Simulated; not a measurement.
# The Hf2CCl2 MXene bilayer (AA) between two gates, part 2 of 3

How does the Hf2CCl2 MXene bilayer (AA) take up charge from its gate?

Plane-wave DFT, PBE-D3(BJ), built-in PAW.

So far. Step 2 (Relaxation): The lattice constant a goes from 3.289 to 3.378 Å.

**3. Gated layer, added electrons 0, start network**

The slab is cut off from its images along the normal. A charged sheet stands for each gate, the layer takes the opposite charge, and a barrier ahead of the sheet keeps electrons from leaking to it. The uncharged case sets the zero; a dense mesh is needed because few carriers fill a small part of the zone.

The cell differs from the one that the last finished run ended in (c 61.766 → 60.254 Å).

Contents of input.yaml:

```yaml
crystal:
  lattice:
    - [3.3780162143, 0.0, 0.0]
    - [-1.6890081072, 2.925447856, 0.0]
    - [0.0, 0.0, 60.253850064]
  atoms:
    - { symbol: Cl, position: [0.3333333333, 0.6666666667, 0.3767394113] }
    - { symbol: Hf, position: [0.6666666667, 0.3333333333, 0.4064329199] }
    - { symbol: C, position: [0.0, 0.0, 0.4258363919] }
    - { symbol: Hf, position: [0.3333333333, 0.6666666667, 0.4452538919] }
    - { symbol: Cl, position: [0.6666666667, 0.3333333333, 0.4748264171] }
    - { symbol: Cl, position: [0.3333333333, 0.6666666667, 0.5251735829] }
    - { symbol: Hf, position: [0.6666666667, 0.3333333333, 0.5547461081] }
    - { symbol: C, position: [0.0, 0.0, 0.5741636081] }
    - { symbol: Hf, position: [0.3333333333, 0.6666666667, 0.5935670801] }
    - { symbol: Cl, position: [0.6666666667, 0.3333333333, 0.6232605887] }
  periodic: [true, true, false]
  symmetry: { detect: true }
kpoints:
  mp_grid: { grid: [36, 36, 1] }
  band_path:
    path: [[0, 0, 0], [0.5, 0, 0], [0.33333333, 0.33333333, 0], [0, 0, 0]]
    npoints: 16
hamiltonian:
  xc: pbe
  dispersion: d3bj
scf:
  occupations: { method: fermi_dirac, width: 0.05 }
  convergence: { dr2_threshold: 1.0e-10 }
output:
  forces: true
  eigenvalues: true
  dos: { projected: true, e_range: [-3, 3], de: 0.01 }
  write_potential: true
  write_density: true
  volumetric_format: npy
  elf: true
external_charges:
  - { charge: 0, barrier: 10, axis: 3, height: 40.054, sigma: 0.25 }
  - { charge: 0, barrier: 10, axis: 3, height: 20.2, sigma: 0.25 }
```

Launch:

```bash
$ dft run input.yaml --threads 4 --pin off --max-ram 12288MiB --backend cpu --events-out ev --progress --plain --runs-dir out
```

Numbers of over 12 decimals in the logs are rounded to 6 here.

Output:

```text
[...]
Crystal: 10 atoms, lattice volume = 595.441 Å³
Basis set: ecut = 420 eV, 11709 PW (Γ), exchange–correlation on 48×48×810 points (8 copies of the dense FFT grid, shifted against one another)
Bands: 84, of which v1, the nominal top of the filled ones, is band 70 counted from 1 (69 counted from 0)
Symmetry: 12 space group operations
[...]
k-points: 127 of 1296
[...]
SCF iter   1: F=—  HF=-67722.554009 eV  |F-HF|=—  |Δ(HF+E_count)|=         —  Δρ=2.57e-3  dr2=1.53e-1  ethr=1.77e-3  ⟨swp⟩=11.8  Hψ=67789  notcnv=0  defer=350
[...]
SCF iter  12: F=-67722.532454 eV  HF=-67722.532454 eV  |F-HF|=3.35e-10  |Δ(HF+E_count)|=   1.82e-9  Δρ=5.53e-8  dr2=1.76e-11  ethr=1.00e-12  ⟨swp⟩=26.6  Hψ=109975  notcnv=0
SCF 1 converged in 12 iterations: F = -67722.532454 eV  dr2 = 1.76e-11
[...]
NSCF: frozen V_eff on 49 k-points
WARN: The output density's exchange-correlation potential varies sharply where the density is thin. Do not read a vacuum level from v_tot or v_xc, or from such a field of the output density. On a cell that repeats whose density bears no net charge and no dipole along the vacuum's axis use v_es (v_loc + v_h of the components); under efield.dipole_correction with no amplitude use v_es + v_field, which holds any externa [...]
SCF converged after 12 iterations
Free energy (F): -67722.532454 eV
[...]
Internal energy: -67722.511683 eV  (E = F + TS)
E sigma→0 (E₀):  -67722.522068 eV
Entropy (-TS):   -0.020771 eV (-2.077 meV/atom)
Fermi energy:    -3.706330 eV
[...]
--- Forces (eV/Å), atoms and charges each counted from 1 ---
  atom   1  Cl    -0.00000000     0.00000000     0.07513004
  atom   2  Hf     0.00000000    -0.00000000    -0.04194131
  atom   3  C     -0.00000000     0.00000000    -0.00051106
  atom   4  Hf    -0.00000000     0.00000000     0.04916657
  atom   5  Cl     0.00000000    -0.00000000    -0.01990912
  atom   6  Cl    -0.00000000     0.00000000     0.01990912
  atom   7  Hf     0.00000000    -0.00000000    -0.04916657
  atom   8  C      0.00000000    -0.00000000     0.00051106
  atom   9  Hf    -0.00000000     0.00000000     0.04194131
  atom  10  Cl     0.00000000    -0.00000000    -0.07513004
  external charge   1     0.00000000     0.00000000     0.06199807
  external charge   2     0.00000000     0.00000000    -0.06203587
  max |Σ_I F_I| component, the external charges' with the atoms': 3.78e-5 eV/Å
--- Band table (eV; the first three rows and the last of 127) ---
  k-point 0: bands = [... 66 lower, -6.7276, -6.7276, -3.6956, -3.6956, -3.6918, -3.6918, -3.0944, -3.0769, ... 10 higher]
  k-point 1: bands = [... 66 lower, -6.7608, -6.7374, -3.7250, -3.7206, -3.6770, -3.6728, -3.0895, -3.0696, ... 10 higher]
  k-point 2: bands = [... 66 lower, -6.7891, -6.7653, -3.8100, -3.8053, -3.6216, -3.6168, -3.0730, -3.0460, ... 10 higher]
  k-point 126: bands = [... 66 lower, -7.0993, -7.0920, -3.2744, -3.1578, -2.7913, -2.7913, -2.7745, -2.7745, ... 10 higher]
```

Elapsed: 5.4 min, on 4 threads of Arm Neoverse V2, shared host; peak memory 4.5 GiB.

In the SCF lines HF is the Harris–Foulkes energy and dr2 the Hartree energy of the density residual, in eV; the loop may stop once dr2 is under the threshold and the program's other checks hold. Hψ counts applications of the Hamiltonian.

This step gave:

| Property | Result |
| --- | --- |
| energy at zero smearing | -67722.5221 eV |
| potential beyond the upper barrier and gate, less the barrier, from the Fermi level | 3.706 eV |

Running mean over a fixed 2.5 Å (it still follows the layers) of the planar mean; beyond a gate it holds the 10 eV model barrier. Table of electron's electrostatic potential energy less the Fermi level by z:

| z (Å) | electron's electrostatic potential energy less the Fermi level (eV) |
| --- | --- |
| 6 | 13.7 |
| 8 | 13.7 |
| 10 | 13.7 |
| 12 | 13.7 |
| 14 | 13.7 |
| 16 | 13.7 |
| 18 | 13.7 |
| 20 | 9.47 |
| 22 | -1.97 |
| 24 | -9.26 |
| 26 | -10.6 |
| 28 | -8.04 |
| 30 | -0.745 |
| 32 | -6.73 |
| 34 | -10.4 |
| 36 | -9.31 |
| 38 | -2.85 |
| 40 | 8.42 |
| 42 | 13.7 |
| 44 | 13.7 |
| 46 | 13.7 |
| 48 | 13.7 |
| 50 | 13.7 |
| 52 | 13.7 |
| 54 | 13.7 |
| 56 | 13.7 |

The density of states has structure finer than the step of the table below, so its rows give means over 0.2 eV, whole bins alone (the curve runs from -3 to 1.99 eV). Peaks (eV: height): -0.92: 3.74, -0.82: 3.32, 0.17: 5.13, 0.65: 3.56.

Table of density of states by energy, zero at the Fermi level; means over each step:

| energy (eV) | density of states (states/eV a cell) |
| --- | --- |
| -2.6 | 0 |
| -2.4 | 0.532 |
| -2.2 | 1.19 |
| -2.0 | 1.37 |
| -1.8 | 1.53 |
| -1.6 | 1.68 |
| -1.4 | 1.83 |
| -1.2 | 2.03 |
| -1.0 | 2.53 |
| -0.8 | 2.52 |
| -0.6 | 1.64 |
| -0.4 | 1.24 |
| -0.2 | 0.959 |
| 0.0 | 2.28 |
| 0.2 | 3.73 |
| 0.4 | 2.49 |
| 0.6 | 2.59 |
| 0.8 | 3.05 |
| 1.0 | 2.57 |
| 1.2 | 2.28 |
| 1.4 | 2.13 |
| 1.6 | 2.05 |
| 1.8 | 2.07 |

Projected DOS per atom over height of the atomic layer and energy from the Fermi level. Layers: Cl Hf C Hf Cl Cl Hf C Hf Cl from below.

Ten even steps from '0' (0.00 states/eV) to '9' (0.70 states/eV), each cell a mean:
```
0707007070
0505005050
0606006060
0606006060
0707007070
0909009090
0606006060
0909009090
0909009090
0202002020
0303003030
0404004040
1717117171
0616006160
0505005050
0505005050
0404004040
0404004040
0303003030
0101001010
0000000000
0000000000
```
Columns: height of the atomic layer (Å) from 22.7 to 37.6 (not evenly spaced); rows upwards: energy from the Fermi level (eV) from -2.98 to 1.97.

Electronic bands along the path, in eV, zero at the Fermi level:

| point | band 67 | band 68 | band 69 | band 70 | band 71 | band 72 | band 73 | band 74 |
| --- | --- | --- | --- | --- | --- | --- | --- | --- |
| Γ | -3.02 | -3.02 | 0.01 | 0.01 | 0.01 | 0.01 | 0.61 | 0.63 |
| halfway | -3.33 | -3.31 | -1.47 | -1.43 | 1.00 | 1.14 | 1.27 | 1.28 |
| M | -3.20 | -3.17 | -2.43 | -2.40 | 2.28 | 2.29 | 2.87 | 3.13 |
| halfway | -3.44 | -3.42 | -1.26 | -1.21 | 1.71 | 1.73 | 2.33 | 2.38 |
| K | -3.39 | -3.39 | 0.43 | 0.55 | 0.92 | 0.92 | 0.93 | 0.93 |
| halfway | -3.65 | -3.65 | -0.91 | -0.81 | -0.01 | -0.01 | 1.96 | 2.17 |
| Γ | -3.02 | -3.02 | 0.01 | 0.01 | 0.01 | 0.01 | 0.61 | 0.63 |

Force by atom:

| atom | x (eV/Å) | y (eV/Å) | z (eV/Å) | size |
| --- | --- | --- | --- | --- |
| Cl1 | 0.0000 | 0.0000 | 0.0751 | 0.0751 |
| Hf2 | 0.0000 | 0.0000 | -0.0419 | 0.0419 |
| C3 | 0.0000 | 0.0000 | -0.0005 | 0.0005 |
| Hf4 | 0.0000 | 0.0000 | 0.0492 | 0.0492 |
| Cl5 | 0.0000 | 0.0000 | -0.0199 | 0.0199 |
| Cl6 | 0.0000 | 0.0000 | 0.0199 | 0.0199 |
| Hf7 | 0.0000 | 0.0000 | -0.0492 | 0.0492 |
| C8 | 0.0000 | 0.0000 | 0.0005 | 0.0005 |
| Hf9 | 0.0000 | 0.0000 | 0.0419 | 0.0419 |
| Cl10 | 0.0000 | 0.0000 | -0.0751 | 0.0751 |

ELF in the ca plane at fractional y = 0.333, with atoms of Hf and Cl within 0.2 Å of it. It is the smooth field of the valence electrons, not physical close to the nuclei.

Ten even steps from '0' (0.00) to '9' (0.89), each cell a mean:
```
00000000000000001245421354224321148999830024
00000000000000000001113798622331279889971001
00000000000000000000005889832332388548982000
00000000000000000000004899722332379769972000
00000000000000000123312577423321158999950012
00000000000000002467641122245321126887620146
00000000000000014688873113576322211332100368
00000000000000024788874124676323200110000378
00000000000000013578862112365321113565300267
```
Columns run along c (16.0 Å, from fractional 0.26 to 0.52 of the cell), rows up along a (3.4 Å). Atoms in or near the plane, at fractional coordinates: Hf at (0.41, 0.67), Cl at (0.47, 0.67).

Electrostatic potential energy in the ca plane at fractional y = 0.333, with atoms of Hf and Cl within 0.2 Å of it. With pseudopotentials it is smooth inside the atoms' cores, unlike the true potential.

Values in eV, 5 rows by 16 columns, each cell a mean:
```
 10  10  10   4   0  -2 -10 -34 -17  -5  -7 -25 -12  -1  -2 -11
 10  10  10   4   0  -1 -16 -43 -27  -4  -7 -43 -26  -1  -2 -18
 10  10  10   4   0  -2 -10 -35 -17  -5  -7 -26 -13  -1  -2 -11
 10  10  10   4  -1  -5  -6  -8  -6 -12 -12  -4  -1  -1  -5  -6
 10  10  10   4  -1  -5  -6  -8  -6 -12 -12  -4  -1  -1  -5  -6
```
Columns run along c (16.0 Å, from fractional 0.28 to 0.55 of the cell; values clipped at the 3rd and 97th percentile), rows up along a (3.4 Å). Atoms in or near the plane, at fractional coordinates: Hf at (0.41, 0.67), Cl at (0.47, 0.67).

Valence density in the ca plane at fractional y = 0.333, with atoms of Hf and Cl within 0.2 Å of it. It is the smooth field of the valence electrons, not physical close to the nuclei.

Ten steps, logarithmic in the rise over the least value, from '0' (0 e/Å³) to '9' (27 e/Å³), each cell a mean:
```
11111223220000011113442111111123321000000000
11011344431000000136885211101234442100000000
10011342332000000148997311001233243100000000
11011343431000000137996311001234343100000000
11111233321000001124664211111123332000000000
11111122210000111111222111111112211000000000
22221100000000122111111222222100000000000000
22221000000000122111111222232100000000000000
12211111100000111111111121221111110000000000
```
Columns run along c (16.0 Å, from fractional 0.43 to 0.70 of the cell), rows up along a (3.4 Å). Atoms in or near the plane, at fractional coordinates: Cl at (0.47, 0.67), Hf at (0.55, 0.67), Cl at (0.62, 0.67).

There is no gap.

**4. Gated layer, added electrons -1×10¹³ per cm², start atoms**

input.yaml: that of step 3 with these lines changed.

```diff
@@ -18,7 +18,5 @@
   symmetry: { detect: true }
+total_charge: 0.009882
 kpoints:
   mp_grid: { grid: [36, 36, 1] }
-  band_path:
-    path: [[0, 0, 0], [0.5, 0, 0], [0.33333333, 0.33333333, 0], [0, 0, 0]]
-    npoints: 16
 hamiltonian:
@@ -32,3 +30,2 @@
   eigenvalues: true
-  dos: { projected: true, e_range: [-3, 3], de: 0.01 }
   write_potential: true
@@ -36,5 +33,6 @@
   volumetric_format: npy
-  elf: true
 external_charges:
   - { charge: 0, barrier: 10, axis: 3, height: 40.054, sigma: 0.25 }
+  - { charge: -0.004941, axis: 3, height: 41.554, sigma: 0.33 }
   - { charge: 0, barrier: 10, axis: 3, height: 20.2, sigma: 0.25 }
+  - { charge: -0.004941, axis: 3, height: 18.7, sigma: 0.33 }
```

Output:

```text
[...]
Crystal: 10 atoms, lattice volume = 595.441 Å³
Basis set: ecut = 420 eV, 11709 PW (Γ), exchange–correlation on 48×48×810 points (8 copies of the dense FFT grid, shifted against one another)
Bands: 84, of which v1, the nominal top of the filled ones, is band 70 counted from 1 (69 counted from 0)
Symmetry: 12 space group operations
[...]
k-points: 127 of 1296
[...]
SCF iter   1: F=—  HF=-67730.824918 eV  |F-HF|=—  |Δ(HF+E_count)|=         —  Δρ=5.00e-2  dr2=3.63e1  ethr=3.10e-3  ⟨swp⟩=11.1  Hψ=72442  notcnv=0  defer=239
[...]
SCF iter  14: F=-67722.494370 eV  HF=-67722.494370 eV  |F-HF|=1.02e-10  |Δ(HF+E_count)|=  5.09e-10  Δρ=3.11e-8  dr2=4.81e-12  ethr=1.00e-12  ⟨swp⟩=10.1  Hψ=76589  notcnv=0
SCF 1 converged in 14 iterations: F = -67722.494370 eV  dr2 = 4.81e-12
[...]
SCF converged after 14 iterations
Free energy (F): -67722.494370 eV
[...]
Internal energy: -67722.473983 eV  (E = F + TS)
E sigma→0 (E₀):  -67722.484177 eV
Entropy (-TS):   -0.020387 eV (-2.039 meV/atom)
Fermi energy:    -4.018343 eV
[...]
--- Forces (eV/Å), atoms and charges each counted from 1 ---
  atom   1  Cl    -0.00000000     0.00000000     0.08964795
  atom   2  Hf     0.00000000    -0.00000000    -0.06730061
  atom   3  C     -0.00000000     0.00000000     0.00292738
  atom   4  Hf    -0.00000000     0.00000000     0.05458431
  atom   5  Cl     0.00000000    -0.00000000    -0.01962463
  atom   6  Cl    -0.00000000     0.00000000     0.01962463
  atom   7  Hf     0.00000000    -0.00000000    -0.05458431
  atom   8  C      0.00000000    -0.00000000    -0.00292738
  atom   9  Hf    -0.00000000     0.00000000     0.06730061
  atom  10  Cl     0.00000000    -0.00000000    -0.08964795
  external charge   1     0.00000000     0.00000000     0.06059430
  external charge   2     0.00000000     0.00000000    -0.00022378
  external charge   3     0.00000000     0.00000000    -0.06063142
  external charge   4     0.00000000     0.00000000     0.00022378
  max |Σ_I F_I| component, the external charges' with the atoms': 3.71e-5 eV/Å
--- Band table (eV; the first three rows and the last of 127) ---
  k-point 0: bands = [... 66 lower, -7.0329, -7.0329, -4.0051, -4.0051, -4.0013, -4.0013, -3.4017, -3.3846, ... 10 higher]
  k-point 1: bands = [... 66 lower, -7.0661, -7.0428, -4.0344, -4.0301, -3.9865, -3.9823, -3.3969, -3.3773, ... 10 higher]
  k-point 2: bands = [... 66 lower, -7.0945, -7.0710, -4.1193, -4.1146, -3.9311, -3.9262, -3.3804, -3.3535, ... 10 higher]
  k-point 126: bands = [... 66 lower, -7.4089, -7.4016, -3.5812, -3.4638, -3.0999, -3.0999, -3.0828, -3.0828, ... 10 higher]
```

It took 5.9 min on 4 threads; peak memory 4.5 GiB; 23 min of CPU time.

Numbers from this step:

| Item | Value |
| --- | --- |
| energy at zero smearing | -67722.4842 eV |
| potential beyond the upper barrier and gate, less the barrier, from the Fermi level | 4.018 eV |

Force by atom:

| atom | x (eV/Å) | y (eV/Å) | z (eV/Å) | size |
| --- | --- | --- | --- | --- |
| Cl1 | 0.0000 | 0.0000 | 0.0896 | 0.0896 |
| Hf2 | 0.0000 | 0.0000 | -0.0673 | 0.0673 |
| C3 | 0.0000 | 0.0000 | 0.0029 | 0.0029 |
| Hf4 | 0.0000 | 0.0000 | 0.0546 | 0.0546 |
| Cl5 | 0.0000 | 0.0000 | -0.0196 | 0.0196 |
| Cl6 | 0.0000 | 0.0000 | 0.0196 | 0.0196 |
| Hf7 | 0.0000 | 0.0000 | -0.0546 | 0.0546 |
| C8 | 0.0000 | 0.0000 | -0.0029 | 0.0029 |
| Hf9 | 0.0000 | 0.0000 | 0.0673 | 0.0673 |
| Cl10 | 0.0000 | 0.0000 | -0.0896 | 0.0896 |

Against the uncharged case this takes -0.31 V.

**5. Gated layer, added electrons -2×10¹³ per cm², start atoms**

input.yaml: that of step 4 with these lines changed.

```diff
@@ -18,3 +18,3 @@
   symmetry: { detect: true }
-total_charge: 0.009882
+total_charge: 0.019764
 kpoints:
@@ -35,4 +35,4 @@
   - { charge: 0, barrier: 10, axis: 3, height: 40.054, sigma: 0.25 }
-  - { charge: -0.004941, axis: 3, height: 41.554, sigma: 0.33 }
+  - { charge: -0.009882, axis: 3, height: 41.554, sigma: 0.33 }
   - { charge: 0, barrier: 10, axis: 3, height: 20.2, sigma: 0.25 }
-  - { charge: -0.004941, axis: 3, height: 18.7, sigma: 0.33 }
+  - { charge: -0.009882, axis: 3, height: 18.7, sigma: 0.33 }
```

Output:

```text
[...]
Crystal: 10 atoms, lattice volume = 595.441 Å³
Basis set: ecut = 420 eV, 11709 PW (Γ), exchange–correlation on 48×48×810 points (8 copies of the dense FFT grid, shifted against one another)
Bands: 84, of which v1, the nominal top of the filled ones, is band 70 counted from 1 (69 counted from 0)
Symmetry: 12 space group operations
[...]
k-points: 127 of 1296
[...]
--- Band table (eV; the first three rows and the last of 127) ---
  k-point 0: bands = [... 66 lower, -7.3386, -7.3386, -4.3151, -4.3151, -4.3112, -4.3112, -3.7095, -3.6928, ... 10 higher]
  k-point 1: bands = [... 66 lower, -7.3716, -7.3486, -4.3443, -4.3400, -4.2964, -4.2922, -3.7047, -3.6854, ... 10 higher]
  k-point 2: bands = [... 66 lower, -7.4003, -7.3769, -4.4291, -4.4243, -4.2410, -4.2361, -3.6882, -3.6616, ... 10 higher]
  k-point 126: bands = [... 66 lower, -7.7189, -7.7116, -3.8884, -3.7704, -3.4093, -3.4093, -3.3913, -3.3913, ... 10 higher]
[key lines of the parts left out:]
SCF converged after 13 iterations
Free energy (F): -67722.453367 eV
Fermi energy:    -4.330905 eV
```

Wall time 5.5 min (4 threads); peak memory 4.5 GiB; 22 min of CPU time.

Against the uncharged case this takes -0.62 V.

**6. Gated layer, added electrons -4×10¹³ per cm², start atoms**

input.yaml: that of step 5 with these lines changed.

```diff
@@ -18,3 +18,3 @@
   symmetry: { detect: true }
-total_charge: 0.019764
+total_charge: 0.039528
 kpoints:
@@ -35,4 +35,4 @@
   - { charge: 0, barrier: 10, axis: 3, height: 40.054, sigma: 0.25 }
-  - { charge: -0.009882, axis: 3, height: 41.554, sigma: 0.33 }
+  - { charge: -0.019764, axis: 3, height: 41.554, sigma: 0.33 }
   - { charge: 0, barrier: 10, axis: 3, height: 20.2, sigma: 0.25 }
-  - { charge: -0.009882, axis: 3, height: 18.7, sigma: 0.33 }
+  - { charge: -0.019764, axis: 3, height: 18.7, sigma: 0.33 }
```

Output:

```text
[...]
Crystal: 10 atoms, lattice volume = 595.441 Å³
Basis set: ecut = 420 eV, 11709 PW (Γ), exchange–correlation on 48×48×810 points (8 copies of the dense FFT grid, shifted against one another)
Bands: 84, of which v1, the nominal top of the filled ones, is band 70 counted from 1 (69 counted from 0)
Symmetry: 12 space group operations
[...]
k-points: 127 of 1296
[...]
--- Band table (eV; the first three rows and the last of 127) ---
  k-point 0: bands = [... 66 lower, -7.9510, -7.9510, -4.9364, -4.9364, -4.9325, -4.9325, -4.3265, -4.3105, ... 10 higher]
  k-point 1: bands = [... 66 lower, -7.9837, -7.9611, -4.9655, -4.9611, -4.9176, -4.9135, -4.3216, -4.3030, ... 10 higher]
  k-point 2: bands = [... 66 lower, -8.0127, -7.9898, -5.0499, -5.0452, -4.8622, -4.8573, -4.3052, -4.2791, ... 10 higher]
  k-point 126: bands = [... 66 lower, -8.3403, -8.3329, -4.5043, -4.3849, -4.0302, -4.0302, -4.0088, -4.0088, ... 10 higher]
[key lines of the parts left out:]
SCF converged after 13 iterations
Free energy (F): -67722.362581 eV
Fermi energy:    -4.957686 eV
```

Wall time 5.4 min (4 threads); peak memory 4.5 GiB; 22 min of CPU time.

Against the uncharged case this takes -1.25 V.

**7. Gated layer, added electrons -7×10¹³ per cm², start atoms**

input.yaml: that of step 6 with these lines changed.

```diff
@@ -18,3 +18,3 @@
   symmetry: { detect: true }
-total_charge: 0.039528
+total_charge: 0.069176
 kpoints:
@@ -35,4 +35,4 @@
   - { charge: 0, barrier: 10, axis: 3, height: 40.054, sigma: 0.25 }
-  - { charge: -0.019764, axis: 3, height: 41.554, sigma: 0.33 }
+  - { charge: -0.034588, axis: 3, height: 41.554, sigma: 0.33 }
   - { charge: 0, barrier: 10, axis: 3, height: 20.2, sigma: 0.25 }
-  - { charge: -0.019764, axis: 3, height: 18.7, sigma: 0.33 }
+  - { charge: -0.034588, axis: 3, height: 18.7, sigma: 0.33 }
```

Output:

```text
[...]
Crystal: 10 atoms, lattice volume = 595.441 Å³
Basis set: ecut = 420 eV, 11709 PW (Γ), exchange–correlation on 48×48×810 points (8 copies of the dense FFT grid, shifted against one another)
Bands: 84, of which v1, the nominal top of the filled ones, is band 70 counted from 1 (69 counted from 0)
Symmetry: 12 space group operations
[...]
k-points: 127 of 1296
[...]
--- Band table (eV; the first three rows and the last of 127) ---
  k-point 0: bands = [... 66 lower, -8.8716, -8.8716, -5.8715, -5.8715, -5.8676, -5.8676, -5.2553, -5.2403, ... 10 higher]
  k-point 1: bands = [... 66 lower, -8.9039, -8.8820, -5.9004, -5.8961, -5.8527, -5.8485, -5.2505, -5.2328, ... 10 higher]
  k-point 2: bands = [... 66 lower, -8.9335, -8.9113, -5.9844, -5.9797, -5.7972, -5.7922, -5.2340, -5.2087, ... 10 higher]
  k-point 126: bands = [... 66 lower, -9.2755, -9.2681, -5.4316, -5.3101, -4.9658, -4.9658, -4.9374, -4.9374, ... 10 higher]
[key lines of the parts left out:]
SCF converged after 14 iterations
Free energy (F): -67722.204356 eV
Fermi energy:    -5.902117 eV
```

Wall time 6.1 min (4 threads); peak memory 4.5 GiB; 24 min of CPU time.

Against the uncharged case this takes -2.20 V.

[end of part 2 of 3]

[Logs are printed without paths, hosts, clocks, repeated set-up lines and the standing remarks that a program may print on its own settings, such as how far it seeks lower states.]

[Hosts, paths, dates, database ids (printed as entryN), source tags and the programs' standing remarks are cut or masked in the printed files.]

[Maps of the electrostatic potential energy from the program leave out the sawtooth potential of an applied field or a dipole correction, so their vacuum need not be flat; planar profiles and work functions include it.]
